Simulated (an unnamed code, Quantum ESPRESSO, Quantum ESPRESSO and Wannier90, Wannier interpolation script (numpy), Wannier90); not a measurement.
# free-standing square Rh monolayer, spacing 3.069 A: intrinsic Hall effects

Aim: the intrinsic anomalous Hall and Nernst conductivities of free-standing square Rh monolayer, spacing 3.069 A, and how far they are converged.

Method: PBE, plane waves, spinors with spin–orbit coupling; Wannier interpolation, in Quantum ESPRESSO and Wannier90.

Most raw output is cut from this account.

### 1. The starting structure

The cell holds 1 atom: 1 Rh. Its edges and angles: a = 3.069 Å, b = 3.069 Å, c = 14.000 Å, α = 90.0°, β = 90.0°, γ = 90.0°. model lattice. Vacuum lies along c.

 

### 2. The state with spin–orbit coupling

Anomalous and spin Hall currents need spin–orbit coupling here, so the states are spinors from the start. The run fixes the density and the energy scale for the windows of the Wannier step. With the coupling on, the direction of the moments lowers the symmetry and decides which components may be finite.

Starting order: parallel moments, majority spin along (0.00, 0.00, 1.00).

The input, scf.in:

```
&control
  calculation = 'scf', prefix = 'w', outdir = './tmp', pseudo_dir = './pseudo'
/
&system
  ibrav = 0, nat = 1, ntyp = 1
  ecutwfc = 75
  occupations = 'smearing', smearing = 'fd', degauss = 0.003675
  nbnd = 29
  noncolin = .true., lspinorb = .true.
  starting_magnetization(1) = 0.088, angle1(1) = 0.0000, angle2(1) = 0.0000
/
&electrons
  conv_thr = 1e-09, mixing_beta = 0.4, mixing_mode = 'plain', electron_maxstep = 100
/
CELL_PARAMETERS angstrom
 3.06900000 0.00000000 0.00000000
 0.00000000 3.06900000 0.00000000
 0.00000000 0.00000000 14.00000000
ATOMIC_SPECIES
 Rh 1.0 Rh.upf
ATOMIC_POSITIONS crystal
 Rh 0.00000000 0.00000000 0.50000000
K_POINTS automatic
 7 7 1 0 0 0
```

Command:

```bash
OMP_NUM_THREADS=1 mpirun -n 2 pw.x -nk 2 -in scf.in > scf.out
```

Wall time 77 s (2 MPI ranks of Intel Xeon at 2.70GHz, shared host).

This step gave:

```
Fermi energy           : -2.242 eV
magnetization          : 0, 0, 1.69 μB
absolute magnetization : 1.71 μB
```

Spin moment in the sphere by atom:

```tsv
atom	x (μB)	y (μB)	z (μB)	size
Rh1	0.00	0.00	1.58	1.58
```

The run ends ferromagnetic, in the typed pattern.

### 3. Reference path

A path that lies mostly off the mesh serves as the test of the interpolation.

The input, bands.in:

```
&control
  calculation = 'bands', prefix = 'w', outdir = './tmp', pseudo_dir = './pseudo', verbosity = 'low'
/
&system
  ibrav = 0, nat = 1, ntyp = 1
  ecutwfc = 75
  occupations = 'smearing', smearing = 'fd', degauss = 0.003675
  nbnd = 29
  noncolin = .true., lspinorb = .true.
  starting_magnetization(1) = 0.088, angle1(1) = 0.0000, angle2(1) = 0.0000
/
&electrons
  conv_thr = 1e-09, mixing_beta = 0.4, mixing_mode = 'plain', electron_maxstep = 100, diago_full_acc = .true.
/
CELL_PARAMETERS angstrom
 3.06900000 0.00000000 0.00000000
 0.00000000 3.06900000 0.00000000
 0.00000000 0.00000000 14.00000000
ATOMIC_SPECIES
 Rh 1.0 Rh.upf
ATOMIC_POSITIONS crystal
 Rh 0.00000000 0.00000000 0.50000000
K_POINTS crystal_b
4
 0.00000000 0.00000000 0.00000000 10
 0.00000000 0.50000000 0.00000000 10
 0.50000000 0.50000000 0.00000000 10
 0.00000000 0.00000000 0.00000000 10
```

Command:

```bash
OMP_NUM_THREADS=1 mpirun -n 2 pw.x -nk 2 -in bands.in > bands.out
```

It took 1.9 min on 2 MPI ranks.

### 4. States on the Wannier mesh

This interface needs every point of a uniform mesh, without symmetry, and many empty states for the outer window.

The input, nscf.in:

```
&control
  calculation = 'nscf', prefix = 'w', outdir = './tmp', pseudo_dir = './pseudo', verbosity = 'low'
/
&system
  ibrav = 0, nat = 1, ntyp = 1
  ecutwfc = 75
  occupations = 'smearing', smearing = 'fd', degauss = 0.003675
  nbnd = 89
  noncolin = .true., lspinorb = .true.
  starting_magnetization(1) = 0.088, angle1(1) = 0.0000, angle2(1) = 0.0000
  nosym = .true., noinv = .true.
/
&electrons
  conv_thr = 1e-09, mixing_beta = 0.4, mixing_mode = 'plain', electron_maxstep = 100, diago_full_acc = .true.
/
CELL_PARAMETERS angstrom
 3.06900000 0.00000000 0.00000000
 0.00000000 3.06900000 0.00000000
 0.00000000 0.00000000 14.00000000
ATOMIC_SPECIES
 Rh 1.0 Rh.upf
ATOMIC_POSITIONS crystal
 Rh 0.00000000 0.00000000 0.50000000
K_POINTS crystal
25
 0.0000000000 0.0000000000 0.0000000000 0.04000000
 0.0000000000 0.2000000000 0.0000000000 0.04000000
 0.0000000000 0.4000000000 0.0000000000 0.04000000
 ... (the rest of the uniform mesh)
```

Command:

```bash
OMP_NUM_THREADS=1 mpirun -n 2 pw.x -nk 2 -in nscf.in > nscf.out
```

Elapsed: 6.1 min, on 2 MPI ranks.

### 5. The interface to Wannier90

Overlaps between neighbouring points give spreads and the position operator; the spin matrices serve the spin current.

The input, pw2wan.in:

```
&inputpp
  outdir = './tmp', prefix = 'w', seedname = 'w'
  write_mmn = .true., write_amn = .true., write_spn = .true., spn_formatted = .true.
/
```

Command:

```bash
OMP_NUM_THREADS=1 mpirun -n 2 pw2wannier90.x -in pw2wan.in > pw2wannier90.out
```

Elapsed: 39 s, on 2 MPI ranks; 76 s of CPU time.

### 6. Subspace and localisation

Wannier90 first disentangles the subspace, then fixes the gauge.

The input, w.win:

```
num_wann = 18
num_bands = 81
exclude_bands = 1-8
dis_win_max = 23.78
dis_froz_max = 0.76
dis_num_iter = 200
dis_conv_tol = 1e-7
dis_mix_ratio = 0.8
num_iter = 200
conv_tol = 1e-6
conv_window = 4
num_print_cycles = 50
guiding_centres = true
spinors = true
spn_formatted = true
write_u_matrices = true
begin projections
f=0.000000,0.000000,0.500000:s;p;d
end projections
begin unit_cell_cart
ang
 3.06900000 0.00000000 0.00000000
 0.00000000 3.06900000 0.00000000
 0.00000000 0.00000000 14.00000000
end unit_cell_cart
begin atoms_frac
Rh 0.00000000 0.00000000 0.50000000
end atoms_frac
mp_grid = 5 5 1
begin kpoints
 0.0000000000 0.0000000000 0.0000000000
 0.0000000000 0.2000000000 0.0000000000
 0.0000000000 0.4000000000 0.0000000000
 ... (the rest of the uniform mesh)
end kpoints
```

Command:

```bash
OMP_NUM_THREADS=1 mpirun -n 2 wannier90.x w > wannier90.out
```

Numbers from this step:

```yaml
gauge_invariant_spread: 17.96 Å²
diagonal_spread: 0.003272 Å²
off_diagonal_spread: 4.809 Å²
total_spread: 22.77 Å²
```

### 7. Check of the interpolation

Before any sum the model is held against the path.

The input, w.win:

```
(the same file with)
geninterp = true
```

Command:

```bash
OMP_NUM_THREADS=1 postw90.x w > geninterp.out
```

Wannier model against the run's bands. Electronic bands along the path, in eV, zero at the Fermi level; # counts the bands kept:

```tsv
point	#6	#7	#8	#9	#10	#11	#12	#13
Γ	-1.07	-0.85	-0.57	-0.32	0.19	0.37	0.78	2.13
halfway	-0.93	-0.92	-0.89	-0.50	-0.06	0.34	0.37	5.41
X	-0.98	-0.84	-0.03	0.12	0.40	2.27	2.41	3.35
halfway	-0.98	-0.75	-0.46	-0.20	0.25	3.82	3.99	4.23
M	-0.73	-0.66	0.27	0.30	1.14	5.88	6.14	6.21
halfway	-0.95	-0.77	-0.49	-0.21	-0.14	0.06	0.72	7.28
Γ	-1.07	-0.85	-0.57	-0.32	0.19	0.37	0.78	2.13
```

The same for DFT:

```tsv
point	#6	#7	#8	#9	#10	#11	#12	#13
Γ	-1.07	-0.85	-0.57	-0.32	0.19	0.37	0.78	2.13
X	-0.98	-0.84	-0.03	0.12	0.40	2.23	2.38	3.30
M	-0.72	-0.66	0.27	0.32	1.16	5.49	5.75	5.80
Γ	-1.07	-0.85	-0.57	-0.32	0.19	0.37	0.78	2.13
```

This step gave:

| Property | Result |
| --- | --- |
| miss along the path near the Fermi energy, r.m.s. | 0.0044 eV |
| miss along the path near the Fermi energy, largest | 0.0199 eV |

### 8. Hall conductivity by postw90

postw90 sums the same curvature point by point at zero temperature, here on a coarse mesh as a check of size and sign.

The input, w.win:

```
(the same file with)
berry = true
berry_task = ahc
berry_kmesh = 50 50 1
fermi_energy_min = -3.2422
fermi_energy_max = -1.2422
fermi_energy_step = 0.1
```

Command:

```bash
OMP_NUM_THREADS=1 mpirun -n 2 postw90.x w > ahc.out
```

T = 0 K, mesh [50, 50, 1]. The anomalous Hall conductivity, xy by shift of the Fermi energy, zero at the Fermi energy typed for the model:

```tsv
shift of the Fermi energy (eV)	anomalous Hall conductivity, xy (e²/h)
-1.000	-2.25
-0.900	-2.93
-0.800	-1.97
-0.700	-2.90
-0.600	-1.54
-0.500	-0.6
-0.400	-0.612
-0.300	0.282
-0.200	0.716
-0.100	1.42
0.000	1.6
0.100	0.744
0.200	2.81
0.300	0.906
0.400	0.347
0.500	0.182
0.600	0.154
0.700	0.123
0.800	0.102
0.900	0.095
1.000	0.077
```

The scan is centred on the Fermi energy typed for the model. At zero temperature and on this coarse mesh it is a rough check: at zero shift it gives 1.600 against 1.308 from the script's dense sum.

### 9. Sums over the zone

Now the model is summed over the zone. Several meshes show the convergence; the finer ones use the symmetry of the state to skip equivalent points.

A script takes Wannier90's subspace and gauge as they are, with no iterations of its own, and reads the exact spin matrices. Pairs of states closer than 0.02 eV are damped in the spin and orbital sums (the key broadening serves the optics alone). Meshes are rounded to multiples of the Wannier mesh, and the results are averaged over the point group, which imposes its zeros and equalities. The key l_leaves_out drops the listed p shells from the orbital operator. The cell holds 14.0 Å along the normal, vacuum included. Logs give S/cm of that cell; tables and results give the sheet's conductance, and components with a current or field along the normal have no meaning. The axis is that of the majority spin, which the programs print as a positive magnetization.

The input, berry.in:

```
seed = w
model = wannier90
reduce_mesh = true
fermi_energy = -2.24224
temperature = 300
threads = 2
electrons = 9
moments = -0.000 -0.000 1.585
meshes = 55 55 1  115 115 1  170 170 1
outer_window = -5.5 23.78
frozen_window = -5.5 0.76
l_leaves_out = 2  # p shells of the metals
broadening = 0.1
plane = -0.5 -0.5 -0.0  1 0 0  0 1 0
plane_points = 61
node_window = 0.2
node_mesh = 14
```

Command:

```bash
python berry.py berry.in
```

The job ended after 7 s (2 threads; peak memory 0.13 GiB; 11 s of CPU time).

The model follows the run's bands within 1.5 eV of the Fermi energy to 4.4 meV r.m.s. and 20 meV at worst, inside the 50 and 400 meV that were set as limits.

On the meshes from coarse to fine the Hall conductance at 300 K reads 1.300, 1.301 and 1.308 e²/h. The last step changes it by under 1 %, so at the Fermi energy the sum has settled for this model.

On the meshes from coarse to fine the spin Hall component z:xy at 300 K reads 0.548, 0.541 and 0.543 (hbar/e) e²/h. The last step changes it by under 1 %, so at the Fermi energy the sum has settled for this model.

T = 300 K, mesh [170, 170, 1]. Anomalous Hall conductivity, xy against shift of the Fermi energy, zero at the neutral filling:

```tsv
shift of the Fermi energy (eV)	anomalous Hall conductivity, xy (e²/h)
-1.50	0.386
-1.35	-0.511
-1.20	-1.45
-1.05	-2.24
-0.95	-2.49
-0.80	-2.10
-0.65	-2.76
-0.50	-0.717
-0.35	-0.055
-0.20	0.824
-0.05	1.50
0.00	1.31
0.05	0.858
0.20	1.90
0.35	0.776
0.50	0.219
0.65	0.137
0.80	0.104
0.95	0.084
1.05	0.075
1.20	0.063
1.35	0.053
1.50	0.046
```

T = 300 K, mesh [170, 170, 1]. Table of anomalous Nernst conductivity, xy by shift of the Fermi energy, zero at the neutral filling:

```tsv
shift of the Fermi energy (eV)	anomalous Nernst conductivity, xy (nA/K)
-1.50	-0.424
-1.40	2.72
-1.30	1.95
-1.20	1.55
-1.10	1.29
-1.00	0.853
-0.90	-1.15
-0.80	0.65
-0.65	-2.87
-0.55	-2.88
-0.45	-0.34
-0.35	-2.21
-0.25	-1.56
-0.15	-1.59
-0.05	0.132
0.00	1.83
0.05	1.65
0.15	-3.33
0.25	2.26
0.35	1.90
0.45	0.756
0.55	0.188
0.65	0.087
0.80	0.048
0.90	0.035
1.00	0.027
1.10	0.022
1.20	0.021
1.30	0.018
1.40	0.015
1.50	0.013
```

Bands and moments of 0 K. The anomalous Nernst conductivity, xy by T:

```tsv
T (K)	anomalous Nernst conductivity, xy (nA/K)
50	0.487
100	0.981
150	1.39
200	1.67
300	1.83
400	1.57
500	1.11
```

T = 300 K, mesh [170, 170, 1]. The spin Hall conductivity, z:xy by shift of the Fermi energy, zero at the neutral filling:

```tsv
shift of the Fermi energy (eV)	spin Hall conductivity, z:xy ((hbar/e) e²/h)
-1.50	0.019
-1.35	-0.042
-1.20	-0.074
-1.05	0.349
-0.95	0.63
-0.80	-0.363
-0.65	-0.216
-0.50	-0.165
-0.35	0.141
-0.20	0.343
-0.05	0.59
0.00	0.543
0.05	0.355
0.20	0.8
0.35	0.087
0.50	0.125
0.65	0.115
0.80	0.099
0.95	0.088
1.05	0.081
1.20	0.073
1.35	0.066
1.50	0.06
```

Sign(Ω) log10(1 + |Ω|/Å²), Ω along z of the filled states over k along [1.0, 0.0, 0.0] and k along [0.0, 1.0, 0.0].

Ten even steps from '_' (-1.51) to '@' (1.22), each cell a mean:
```
++++++++++****++++++++++============++++++++++****++++++++++
++++++++++******++++++==--::::::::--==++++++******++++++++++
++++++++++####**++++==--..________..--==++++**####++++++++++
++++++++**@@##++++======..__....__..======++++##@@**++++++++
****##%%%%##++====::----::::::::::::----::====++##%%%%##****
++++****++++==--============================--==++++****++++
++++++++====--================================--====++++++++
++++++======::====----------====----------====::======++++++
++====--------====--::::::--------::::::--====--------====++
==--::____..--======--::++++++++++++::--======--..____::--==
==--..____..--======----++++++++++++----======--..____..--==
==--..____..--======----++++++++++++----======--..____..--==
====::____..--======--::++++++++++++::--======--..____::--==
++====--------====--::::::--------::::::--====--------====++
++++++======::====----------====----------====::======++++++
++++++++====--================================--====++++++++
++++****++++==--============================--==++++****++++
****##%%%%##++====::----::::::::::::----::====++##%%%%##****
++++++++**@@##++++======..__....__..======++++##@@**++++++++
++++++++++####**++++==--..________..--==++++**####++++++++++
++++++++++******++++++==--::::::::--==++++++******++++++++++
++++++++++****++++++++++============++++++++++****++++++++++
```
Columns: k along [1.0, 0.0, 0.0] from -0.5 to 0.5; rows upwards: k along [0.0, 1.0, 0.0] from -0.5 to 0.5.

### 10. Spin Hall conductivity by postw90

postw90 gives one component by its own formula, as a check of size and sign.

The input, w.win:

```
(the same file with)
berry = true
berry_task = shc
shc_method = qiao
berry_kmesh = 50 50 1
shc_alpha = 1
shc_beta = 2
shc_gamma = 3
kubo_adpt_smr = false
kubo_smr_fixed_en_width = 0.1
fermi_energy_min = -3.2422
fermi_energy_max = -1.2422
fermi_energy_step = 0.1
```

Command:

```bash
OMP_NUM_THREADS=1 mpirun -n 2 postw90.x w > shc.out
```

T = 0 K, mesh [50, 50, 1]. Table of spin Hall conductivity, z:xy by shift of the Fermi energy, zero at the Fermi energy typed for the model:

```tsv
shift of the Fermi energy (eV)	spin Hall conductivity, z:xy ((hbar/e) e²/h)
-1.000	0.575
-0.900	0.225
-0.800	-0.327
-0.700	-0.371
-0.600	-0.108
-0.500	-0.076
-0.400	0.059
-0.300	0.248
-0.200	0.345
-0.100	0.46
0.000	0.652
0.100	0.353
0.200	0.811
0.300	0.294
0.400	0.181
0.500	0.103
0.600	0.107
0.700	0.091
0.800	0.077
0.900	0.072
1.000	0.06
```

The scan is centred on the Fermi energy typed for the model. At zero temperature and on this coarse mesh it is a rough check: at zero shift it gives 0.652 against 0.543 from the script's dense sum.

### 11. A check by hand

The log gives 361.9 S/cm for a cell 14.00 Å high. A sheet's conductance is that value times the height: 361.9 S/cm × 14.00×10⁻⁸ cm = 5.067×10⁻⁵ S. One quantum is e²/h = 3.874×10⁻⁵ S, so the sheet carries 1.308 e²/h, whatever the vacuum.

### 12. Summary of results

```
state                                                     : ferromagnetic
anomalous Hall conductivity at 300 K, σ_xy                : 1.308 e²/h
anomalous Nernst conductivity at 300 K, α_xy              : 1.83 nA/K
spin Hall conductivity z:xy (spin:current,field) at 300 K : 0.543 (hbar/e) e²/h
Wannier functions                                         : 18, miss along the path 4.4 meV r.m.s. near the Fermi energy
```

**Reading.** At 300 K the intrinsic Hall conductivity of the sheet is 1.31 e²/h. The spin Hall conductivity z:xy is 0.543 (hbar/e) e²/h. Within ±1.0 eV this spin Hall component is largest in size, about 0.8, with the Fermi energy shifted by 0.20 eV, and it changes sign in that range; away from zero shift the mesh wasn't checked. A shift of the Fermi energy by ±0.1 eV moves the largest component between 0.79 and 1.50 e²/h, so doping, disorder or another functional can change it much. The curvature is concentrated in small spots (up to 289 Å² on the map), which is why the sums need dense meshes. In the results only the spin Hall component with the spin along the moments is given; where spin–orbit splittings are small, it also hangs on the damping of close pairs (0.02 eV here). Only the intrinsic part is computed; wherever there are carriers, scattering adds side-jump and skew parts of either sign. The typed magnetic state was kept; it was not shown to be the lowest, and a real sample may order otherwise. The atoms were not relaxed.

[Logs and program files are shortened in this print: banners, set-up blocks, solver, clock and traceback lines can be left out without a mark of their own.]

[Logs are printed without paths, hosts, clocks, repeated set-up lines and the standing remarks that a program may print on its own settings, such as how far it seeks lower states.]

[Hosts, paths, dates, database ids (printed as entryN), source tags and the programs' standing remarks are cut or masked in the printed files.]

[Where a cell is said to come from a database of computed structures, the database is the Materials Project.]

[Lattice constants of own cells that a recipe calls measured were typed without a cited source.]

[This study's Quantum ESPRESSO runs used version 7.5.]
